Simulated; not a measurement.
# Grüneisen parameters and expansion of RbPt (hypothetical, P-6m2), part 3 of 4

Wanted: mode Grüneisen parameters of RbPt (hypothetical) and a free-energy fit over volumes. The crystal structure is hypothetical: it was made by swapping elements on a known structure type.

DFT PBE, scalar-relativistic, plane waves, PAW.

So far, highest frequency (cm⁻¹): step 6 (phonons, V/V0 1) 184.

## (8) Phonons, V/V0 1.015

The same q-mesh and k-mesh are kept at every volume, so that much of their error can cancel in the differences.

File input.yaml:

```yaml
crystal:
  lattice:
    - [3.1715920069, 0.0, 0.0]
    - [-1.5857960035, 2.7466792484, 0.0]
    - [0.0, 0.0, 5.5190840566]
  atoms:
    - { symbol: Rb, position: [0.0, 0.0, 0.5] }
    - { symbol: Pt, position: [0.6666666667, 0.3333333333, 0.0] }
kpoints:
  mp_grid: { grid: [15, 15, 8] }
hamiltonian:
  xc: pbe
scf:
  occupations: { method: methfessel_paxton, width: 0.15 }
output:
  eigenvalues: true
phonons:
  method: dfpt
  qmesh: [3, 3, 2]
  temperatures: { t_max: 1000, t_step: 50 }
  qpath:
    path:
      - [[0.0, 0.0, 0.0], [0.5, 0.0, 0.0], [0.33333333, 0.33333333, 0.0], [0.0, 0.0, 0.0], [0.0, 0.0, 0.5], [0.5, 0.0, 0.5], [0.33333333, 0.33333333, 0.5], [0.0, 0.0, 0.5]]
      - [[0.5, 0.0, 0.5], [0.5, 0.0, 0.0]]
      - [[0.33333333, 0.33333333, 0.5], [0.33333333, 0.33333333, 0.0]]
    npoints: 10
```

Started as:

```console
dft run input.yaml --threads 4 --pin off --max-ram 8192MiB --backend cpu --events-out ev --progress --plain --runs-dir out
```

Numbers of over 12 decimals in the logs are rounded to 6 here.

The program printed:

```text
[...]
Crystal: 2 atoms, lattice volume = 48.079 Å³
Basis set: ecut = 420 eV, 931 PW (Γ), exchange–correlation on 48×48×80 points (8 copies of the dense FFT grid, shifted against one another)
Bands: 18, of which v1, the nominal top of the filled ones, is band 14 counted from 1 (13 counted from 0)
Symmetry: 12 space group operations
k-points: 135 of 1800 (time reversal used)
[...]
k-point 134: bands = [... 10 lower, 10.2610, 10.3026, 10.4938, 14.1605, 15.0737, 16.6585, 17.6687, 18.2710]
[...]
ASR residual: 8.723e-5 → 0.000e0 eV/Å²; symmetrization residual: 4.752e-5 eV/Å²
  ASR residual per site (eV/Å²): 8.72e-5 3.96e-5
  Γ frequencies (cm⁻¹): 0.00 0.00 0.00 40.19 40.19 120.02
--- Phonons (arbitrary-q DFPT): 6 irreducible q on the 3×3×2 mesh ---
[...]
interpolated dispersion: 93 rows × 6 modes
[...]
[key lines of the parts left out:]
SCF converged after 11 iterations
Free energy (F): -15789.348680 eV
Fermi energy:    12.353247 eV
```

The job ended after 2 min (4 threads of Intel Xeon Platinum 8559C (Emerald Rapids), shared host; peak memory 1.4 GiB; 7.9 min of CPU time).

No LO-TO term. The phonon branches at the labelled points (cm⁻¹):

| point | branch 1 | branch 2 | branch 3 | branch 4 | branch 5 | branch 6 |
| --- | --- | --- | --- | --- | --- | --- |
| Γ | 0 | 0 | 0 | 40 | 40 | 120 |
| halfway | -34 | -11 | 31 | 72 | 109 | 130 |
| M | -56 | -28 | 42 | 92 | 98 | 179 |
| halfway | -57 | -38 | 43 | 97 | 114 | 171 |
| K | -54 | -50 | 44 | 96 | 149 | 150 |
| halfway | -40 | -15 | 35 | 86 | 106 | 138 |
| Γ | 0 | 0 | 0 | 40 | 40 | 120 |
| halfway | 14 | 14 | 38 | 38 | 56 | 117 |
| A | 22 | 22 | 36 | 36 | 87 | 109 |
| halfway | -45 | 17 | 69 | 87 | 92 | 130 |
| L | -73 | -20 | 73 | 90 | 91 | 180 |
| halfway | -73 | -39 | 72 | 87 | 117 | 172 |
| H | -73 | -52 | 69 | 89 | 149 | 153 |
| halfway | -51 | -12 | 77 | 88 | 94 | 139 |
| A | 22 | 22 | 36 | 36 | 87 | 109 |
| jump to L | -73 | -20 | 73 | 90 | 91 | 180 |
| halfway | -66 | -24 | 60 | 91 | 95 | 179 |
| M | -56 | -28 | 42 | 92 | 98 | 179 |
| jump to H | -73 | -52 | 69 | 89 | 149 | 153 |
| halfway | -64 | -53 | 60 | 92 | 149 | 151 |
| K | -54 | -50 | 44 | 96 | 149 | 150 |

The phonon branches as a text plot (rows in cm⁻¹):

```
    174 |      *****                     *****           ****
    164 |     *     *  **               *     * ***
    153 |            **  *                     *   *         ****
    143 |    *        *   *            *        *   *
    132 |           *                         *  *
    122 |**            *   * ****            *       *
    111 |  **      *    * ***    ***  *           *     *
    101 |    *************  *       ***     *      *  **   **   *
     90 |  *   ***        *        **************** ************
     80 |    **                   *  * ***        ***
     69 | * *              * *   *  *     ********   * * **  *
     59 |  *                *         *               *    *  **
     48 |**        ****      ** *  ***                 **   *   *
     38 |*   ******    ****    *****                    *
     27 |   *              **      **                  **
     17 | **                ** ***** **              ** *
      6 |***               *  **    *  *
     -4 |   *                 *         *              *
    -15 |  * *            *  *           **         *
    -25 |   * ****       *  *        *     **      *  *  ****
    -36 |         **    * **          *      *    *  *
    -46 |    **     **** *                    * **  *           *
    -57 |      **********              **      *   *        *****
    -67 |                                **********      *** **
         Γ       M   K        Γ   A        L   H       A|L M|H  K
```

The lowest solved frequency is -72.6 cm⁻¹, so the cell is unstable here and gives no valid free energy. The highest zone-centre mode (no LO–TO term) moved by -2.6 % for a volume change of +1.5 %.

## (9) A cell at another volume, V/V0 0.985

The volume is fixed at the new value while shape and atoms relax, so that only the volume differs between members of the series.

The cell differs from the one that the last finished run ended in (a 3.172 → 3.137 Å, b 3.172 → 3.137 Å, c 5.519 → 5.475 Å).

input.yaml, the sections that differ from step 8:

```yaml
crystal:
  lattice:
    - [3.1368241555, 0.0, 0.0]
    - [-1.5684120777, 2.7165694058, 0.0]
    - [0.0, 0.0, 5.4753448695]
  atoms:
    - { symbol: Rb, position: [0.0, 0.0, 0.5] }
    - { symbol: Pt, position: [0.6666666667, 0.3333333333, 0.0] }
output:
  forces: true
  stress: true
  eigenvalues: true
relax:
  adjacent_minimum: "off"
  f_tol: 0.001
  max_steps: 60
  cell: { stress_tol: 0.01, fix: [volume] }
# kpoints, hamiltonian, scf: as in step 8
# phonons: removed
```

The program printed:

```text
[...]
Crystal: 2 atoms, lattice volume = 46.658 Å³
Basis set: ecut = 420 eV, 895 PW (Γ), exchange–correlation on 48×48×80 points (8 copies of the dense FFT grid, shifted against one another)
Bands: 18, of which v1, the nominal top of the filled ones, is band 14 counted from 1 (13 counted from 0)
Symmetry: 12 space group operations
[...]
k-points: 135 of 1800 (time reversal used)
[...]
k-point 134: bands = [... 10 lower, 10.6568, 10.7140, 10.9084, 14.7460, 15.5618, 17.2872, 18.2945, 18.9316]
--- Relaxed structure (3 steps of the walk, 3 accepted, 1 SCFs on fresh bases) ---
[...]
cell:  # Å, volume = 46.6576 Å³
    - [3.133584, -2.8837778036268934e-11, 0]
    - [-1.566792, 2.713764, 0]
    - [0, -1.0475396379036489e-19, 5.486673]
  atoms:
    - { symbol: Rb, position: [-2.775557561562892e-17, 0, 0.500000] }
    - { symbol: Pt, position: [0.666667, 0.333333, 0] }
[key lines of the parts left out:]
SCF converged after 8 iterations
Free energy (F): -15789.348588 eV
Fermi energy:    12.881504 eV
P = ⅓ Tr σ = 0.7146 GPa (7.146 kbar)
```

Wall time 5.7 s (4 threads); peak memory 0.53 GiB.

Step by step:

| step | energy less that of the first step (eV) | largest force component (eV/Å) | pressure (GPa) | volume (Å³) |
| --- | --- | --- | --- | --- |
| 1 | 0.0000 | 0.0000 | 0.76 | 46.66 |
| 2 | -0.0001 | 0.0000 | 0.71 | 46.66 |
| 3 | -0.0001 | 0.0000 | 0.71 | 46.66 |
| 4* | -0.0001 | 0.0000 | 0.71 | 46.66 |

Relaxation steps marked * repeat the geometry before them on a plane-wave basis chosen anew for their cell, so energy and pressure can jump there.

The run keeps the 12 symmetry operations that it works with, so distortions that break them were not tested.

| conventional cell, symmetrised | before | after | change |
| --- | --- | --- | --- |
| a (Å) | 3.137 | 3.134 | -0.1 % |
| b (Å) | 3.137 | 3.134 | -0.1 % |
| c (Å) | 5.475 | 5.487 | +0.2 % |
| volume (Å³/atom) | 23.33 | 23.33 | -0.0 % |

The relaxed structure:

```xyz
2
Lattice="3.1336 0.0000 0.0000 -1.5668 2.7138 0.0000 0.0000 0.0000 5.4867" Properties=species:S:1:pos:R:3 pbc="T T T"
Rb    0.0000    0.0000    2.7433
Pt    1.5668    0.9046    0.0000
```

The cell shrank by 0.0 % in volume.

## (10) Phonons, V/V0 0.985

Phonons at this volume give one point of F(V, T); meshes stay fixed along the series.

File input.yaml:

```yaml
crystal:
  lattice:
    - [3.1335841837, 0.0, 0.0]
    - [-1.5667920918, 2.713763508, 0.0]
    - [0.0, 0.0, 5.4866731968]
  atoms:
    - { symbol: Rb, position: [0.0, 0.0, 0.5] }
    - { symbol: Pt, position: [0.6666666667, 0.3333333333, 0.0] }
kpoints:
  mp_grid: { grid: [15, 15, 8] }
hamiltonian:
  xc: pbe
scf:
  occupations: { method: methfessel_paxton, width: 0.15 }
output:
  eigenvalues: true
phonons:
  method: dfpt
  qmesh: [3, 3, 2]
  temperatures: { t_max: 1000, t_step: 50 }
  qpath:
    path:
      - [[0.0, 0.0, 0.0], [0.5, 0.0, 0.0], [0.33333333, 0.33333333, 0.0], [0.0, 0.0, 0.0], [0.0, 0.0, 0.5], [0.5, 0.0, 0.5], [0.33333333, 0.33333333, 0.5], [0.0, 0.0, 0.5]]
      - [[0.5, 0.0, 0.5], [0.5, 0.0, 0.0]]
      - [[0.33333333, 0.33333333, 0.5], [0.33333333, 0.33333333, 0.0]]
    npoints: 10
```

The program printed:

```text
[...]
Crystal: 2 atoms, lattice volume = 46.658 Å³
Basis set: ecut = 420 eV, 895 PW (Γ), exchange–correlation on 48×48×80 points (8 copies of the dense FFT grid, shifted against one another)
Bands: 18, of which v1, the nominal top of the filled ones, is band 14 counted from 1 (13 counted from 0)
Symmetry: 12 space group operations
k-points: 135 of 1800 (time reversal used)
[...]
k-point 134: bands = [... 10 lower, 10.6568, 10.7140, 10.9084, 14.7460, 15.5618, 17.2872, 18.2945, 18.9316]
[...]
ASR residual: 9.960e-5 → 0.000e0 eV/Å²; symmetrization residual: 4.120e-5 eV/Å²
  ASR residual per site (eV/Å²): 9.96e-5 7.22e-5
  Γ frequencies (cm⁻¹): 0.00 0.00 0.00 40.37 40.37 126.54
--- Phonons (arbitrary-q DFPT): 6 irreducible q on the 3×3×2 mesh ---
[...]
interpolated dispersion: 93 rows × 6 modes
[...]
[key lines of the parts left out:]
SCF converged after 11 iterations
Free energy (F): -15789.348588 eV
Fermi energy:    12.881505 eV
```

Run time: 2 min. Hardware: 4 threads; peak memory 1.4 GiB.

No LO-TO term. The phonon branches at the labelled points (cm⁻¹):

| point | branch 1 | branch 2 | branch 3 | branch 4 | branch 5 | branch 6 |
| --- | --- | --- | --- | --- | --- | --- |
| Γ | 0 | 0 | 0 | 40 | 40 | 126 |
| halfway | -24 | 8 | 33 | 75 | 114 | 136 |
| M | -45 | -20 | 45 | 97 | 102 | 189 |
| halfway | -46 | -30 | 46 | 101 | 120 | 180 |
| K | -46 | -41 | 47 | 100 | 157 | 158 |
| halfway | -31 | 10 | 37 | 90 | 111 | 146 |
| Γ | 0 | 0 | 0 | 40 | 40 | 126 |
| halfway | 14 | 14 | 39 | 39 | 58 | 123 |
| A | 22 | 22 | 36 | 36 | 90 | 115 |
| halfway | -40 | 22 | 72 | 90 | 98 | 137 |
| L | -68 | -3 | 79 | 94 | 94 | 189 |
| halfway | -69 | -30 | 78 | 90 | 122 | 181 |
| H | -70 | -43 | 75 | 92 | 157 | 161 |
| halfway | -46 | 14 | 81 | 93 | 98 | 146 |
| A | 22 | 22 | 36 | 36 | 90 | 115 |
| jump to L | -68 | -3 | 79 | 94 | 94 | 189 |
| halfway | -60 | -14 | 66 | 96 | 99 | 189 |
| M | -45 | -20 | 45 | 97 | 102 | 189 |
| jump to H | -70 | -43 | 75 | 92 | 157 | 161 |
| halfway | -60 | -44 | 66 | 96 | 157 | 159 |
| K | -46 | -41 | 47 | 100 | 157 | 158 |

The phonon branches as a text plot (rows in cm⁻¹):

```
    184 |      *****                     *****           ****
    173 |     *     *  **               *     * ***
    162 |            **  *                     *   *         ****
    151 |    *                         *        *   *
    140 |           * *   *                   *
    130 |**            *   *  ***                *   *
    119 |  **      *    *  ***   ***  *      *    *
    108 |    ***  *     ***         ***     *      *  ***
     97 |  *   *********    *        * * ***        **   **** ***
     87 |    **           *       ******** ********* ****    *
     76 |                  * *         *  ********  ** * *   *
     65 | * *               *    *  * *               *   **  **
     54 | **                 **      *
     43 |*    ************    ***  **                  **   *   *
     33 |    *            **     **
     22 |  **               *    *******             ****
     11 |****             ** ****   *   **          *  *
      0 |* * *                **          *              *
    -11 |   * **         *  **       *     *       *      *
    -21 |       ***     *  *                *         *    **
    -32 |    **    **  * **           *      *   **  *
    -43 |      **********                     ***   *       *****
    -54 |                              **          *       *   *
    -65 |                                **********      **  **
         Γ       M   K         Γ   A       L   H        A|L M|H K
```

The lowest solved frequency is -69.9 cm⁻¹, so the cell is unstable here and gives no valid free energy. The highest zone-centre mode (no LO–TO term) moved by +2.7 % for a volume change of -1.5 %.

## (11) Relaxing at fixed volume, V/V0 1.03

The volume is fixed at the new value while shape and atoms relax, so that only the volume differs between members of the series.

The cell differs from the one that the last finished run ended in (a 3.134 → 3.184 Å, b 3.134 → 3.184 Å, c 5.487 → 5.557 Å).

input.yaml, the sections that differ from step 10:

```yaml
crystal:
  lattice:
    - [3.1838835251, 0.0, 0.0]
    - [-1.5919417625, 2.7573240154, 0.0]
    - [0.0, 0.0, 5.5574872737]
  atoms:
    - { symbol: Rb, position: [0.0, 0.0, 0.5] }
    - { symbol: Pt, position: [0.6666666667, 0.3333333333, 0.0] }
output:
  forces: true
  stress: true
  eigenvalues: true
relax:
  adjacent_minimum: "off"
  f_tol: 0.001
  max_steps: 60
  cell: { stress_tol: 0.01, fix: [volume] }
# kpoints, hamiltonian, scf: as in step 10
# phonons: removed
```

The program printed:

```text
[...]
Crystal: 2 atoms, lattice volume = 48.789 Å³
Basis set: ecut = 420 eV, 967 PW (Γ), exchange–correlation on 48×48×80 points (8 copies of the dense FFT grid, shifted against one another)
Bands: 18, of which v1, the nominal top of the filled ones, is band 14 counted from 1 (13 counted from 0)
Symmetry: 12 space group operations
[...]
k-points: 135 of 1800 (time reversal used)
[...]
k-point 134: bands = [... 10 lower, 10.0701, 10.1046, 10.2945, 13.8766, 14.8387, 16.3583, 17.3708, 17.9540]
--- Relaxed structure (2 steps of the walk, 2 accepted, 1 SCFs on fresh bases) ---
[...]
cell:  # Å, volume = 48.7892 Å³
    - [3.190863, -2.8930840846866355e-11, 0.0]
    - [-1.595431, 2.763368, 0.0]
    - [0.0, 0.0, 5.533202]
  atoms:
    - { symbol: Rb, position: [-2.7755575615628914e-17, 0, 0.5] }
    - { symbol: Pt, position: [0.666667, 0.333333, 0.0] }
[key lines of the parts left out:]
SCF converged after 8 iterations
Free energy (F): -15789.344529 eV
Fermi energy:    12.098980 eV
P = ⅓ Tr σ = -1.2151 GPa (-12.151 kbar)
```

Wall time 4.8 s (4 threads); peak memory 0.53 GiB.

Relaxation path:

| step | energy less that of the first step (eV) | largest force component (eV/Å) | pressure (GPa) | volume (Å³) |
| --- | --- | --- | --- | --- |
| 1 | 0.0000 | 0.0000 | -1.31 | 48.79 |
| 2 | -0.0004 | 0.0000 | -1.21 | 48.79 |
| 3* | -0.0004 | 0.0000 | -1.22 | 48.79 |

Relaxation steps marked * repeat the geometry before them on a plane-wave basis chosen anew for their cell, so energy and pressure can jump there.

The run keeps the 12 symmetry operations that it works with, so distortions that break them were not tested.

| conventional cell, symmetrised | before | after | change |
| --- | --- | --- | --- |
| a (Å) | 3.184 | 3.191 | +0.2 % |
| b (Å) | 3.184 | 3.191 | +0.2 % |
| c (Å) | 5.557 | 5.533 | -0.4 % |
| volume (Å³/atom) | 24.39 | 24.39 | +0.0 % |

Final coordinates:

```cif
data_structure
_symmetry_space_group_name_H-M 'P 1'
_symmetry_Int_Tables_number 1
_cell_length_a 3.1909
_cell_length_b 3.1909
_cell_length_c 5.5332
_cell_angle_alpha 90.000
_cell_angle_beta 90.000
_cell_angle_gamma 120.000
_cell_volume 48.79
loop_
_atom_site_label
_atom_site_type_symbol
_atom_site_fract_x
_atom_site_fract_y
_atom_site_fract_z
_atom_site_occupancy
Rb1 Rb 0.00000 0.00000 0.50000 1
Pt2 Pt 0.66667 0.33333 0.00000 1
```

The cell grew by 0.0 % in volume.

## (12) Phonons, V/V0 1.03

Phonons at this volume give one point of F(V, T); meshes stay fixed along the series.

File input.yaml:

```yaml
crystal:
  lattice:
    - [3.1908628123, 0.0, 0.0]
    - [-1.5954314061, 2.7633682554, 0.0]
    - [0.0, 0.0, 5.533202381]
  atoms:
    - { symbol: Rb, position: [0.0, 0.0, 0.5] }
    - { symbol: Pt, position: [0.6666666667, 0.3333333333, 0.0] }
kpoints:
  mp_grid: { grid: [15, 15, 8] }
hamiltonian:
  xc: pbe
scf:
  occupations: { method: methfessel_paxton, width: 0.15 }
output:
  eigenvalues: true
phonons:
  method: dfpt
  qmesh: [3, 3, 2]
  temperatures: { t_max: 1000, t_step: 50 }
  qpath:
    path:
      - [[0.0, 0.0, 0.0], [0.5, 0.0, 0.0], [0.33333333, 0.33333333, 0.0], [0.0, 0.0, 0.0], [0.0, 0.0, 0.5], [0.5, 0.0, 0.5], [0.33333333, 0.33333333, 0.5], [0.0, 0.0, 0.5]]
      - [[0.5, 0.0, 0.5], [0.5, 0.0, 0.0]]
      - [[0.33333333, 0.33333333, 0.5], [0.33333333, 0.33333333, 0.0]]
    npoints: 10
```

The program printed:

```text
[...]
Crystal: 2 atoms, lattice volume = 48.789 Å³
Basis set: ecut = 420 eV, 991 PW (Γ), exchange–correlation on 48×48×80 points (8 copies of the dense FFT grid, shifted against one another)
Bands: 18, of which v1, the nominal top of the filled ones, is band 14 counted from 1 (13 counted from 0)
Symmetry: 12 space group operations
k-points: 135 of 1800 (time reversal used)
[...]
k-point 134: bands = [... 10 lower, 10.0701, 10.1046, 10.2945, 13.8766, 14.8387, 16.3583, 17.3708, 17.9540]
[...]
ASR residual: 1.278e-4 → 0.000e0 eV/Å²; symmetrization residual: 4.817e-5 eV/Å²
  ASR residual per site (eV/Å²): 1.08e-4 1.28e-4
  Γ frequencies (cm⁻¹): 0.00 0.00 0.00 40.11 40.11 117.03
--- Phonons (arbitrary-q DFPT): 6 irreducible q on the 3×3×2 mesh ---
[...]
interpolated dispersion: 93 rows × 6 modes
[...]
[key lines of the parts left out:]
SCF converged after 11 iterations
Free energy (F): -15789.344529 eV
Fermi energy:    12.098982 eV
```

Wall time 2 min (4 threads); peak memory 1.5 GiB; 7.8 min of CPU time.

No LO-TO term. Phonon branches along the path, in cm⁻¹:

| point | branch 1 | branch 2 | branch 3 | branch 4 | branch 5 | branch 6 |
| --- | --- | --- | --- | --- | --- | --- |
| Γ | 0 | 0 | 0 | 40 | 40 | 117 |
| halfway | -38 | -15 | 31 | 70 | 106 | 126 |
| M | -61 | -31 | 41 | 90 | 96 | 175 |
| halfway | -60 | -41 | 42 | 96 | 111 | 167 |
| K | -57 | -54 | 42 | 95 | 145 | 146 |
| halfway | -44 | -19 | 34 | 84 | 104 | 135 |
| Γ | 0 | 0 | 0 | 40 | 40 | 117 |
| halfway | 14 | 14 | 38 | 38 | 55 | 114 |
| A | 22 | 22 | 35 | 35 | 85 | 106 |
| halfway | -47 | 14 | 67 | 85 | 90 | 127 |
| L | -75 | -24 | 70 | 87 | 89 | 175 |
| halfway | -74 | -42 | 69 | 86 | 114 | 167 |
| H | -74 | -55 | 67 | 87 | 145 | 149 |
| halfway | -53 | -17 | 76 | 86 | 92 | 135 |
| A | 22 | 22 | 35 | 35 | 85 | 106 |
| jump to L | -75 | -24 | 70 | 87 | 89 | 175 |
| halfway | -69 | -28 | 58 | 88 | 93 | 175 |
| M | -61 | -31 | 41 | 90 | 96 | 175 |
| jump to H | -74 | -55 | 67 | 87 | 145 | 149 |
| halfway | -66 | -56 | 58 | 91 | 145 | 147 |
| K | -57 | -54 | 42 | 95 | 145 | 146 |

The phonon branches as a text plot (rows in cm⁻¹):

```
    170 |      *****                     *****           ****
    159 |     *     *  **               *     * ***
    149 |            **  *                     *   *         ****
    138 |    *        *   *            *        *   *
    128 |           *                         *  *
    118 |***           *   * *****           *    *  *
    107 |   **     *    * ***     *** *                **
     97 |     ************  *        **     *      ****   ***  **
     87 |  *  ****        *       ***************** ***********
     76 |    *             *         * ****       ***
     66 | * *                *   *  *      *******   * * **  **
     55 |  *                *        **               *    *   *
     45 |**    **********    ****  **                  **   *   *
     35 |    **          **     ****                    *
     24 |  **              **     ****                 **
     14 | *                 ******    *              ** *
      3 |**                   **    *  *
     -7 | ***              *  *                        *
    -18 |  * *            *  *          **          *
    -28 |   * ****       *  *        *    ***      *  *  ****
    -38 |         **    *  *          *      *    *  *
    -49 |    **     * ** **                   * **  *
    -59 |      **********              *       *   *        *****
    -70 |                               ***********      *** **
         Γ       M   K        Γ   A        L   H       A|L M|H  K
```

The lowest solved frequency is -73.7 cm⁻¹, so the cell is unstable here and gives no valid free energy. The highest zone-centre mode (no LO–TO term) moved by -5.0 % for a volume change of +3.0 %.

(Part 3 of 4 ends here.)

[Logs are printed without paths, hosts, clocks, repeated set-up lines and the standing remarks that a program may print on its own settings, such as how far it seeks lower states.]

[Hosts, paths, dates, database ids (printed as entryN), source tags and the programs' standing remarks are cut or masked in the printed files.]

[A step with changed settings may run another functional than the one named; its input shows which.]


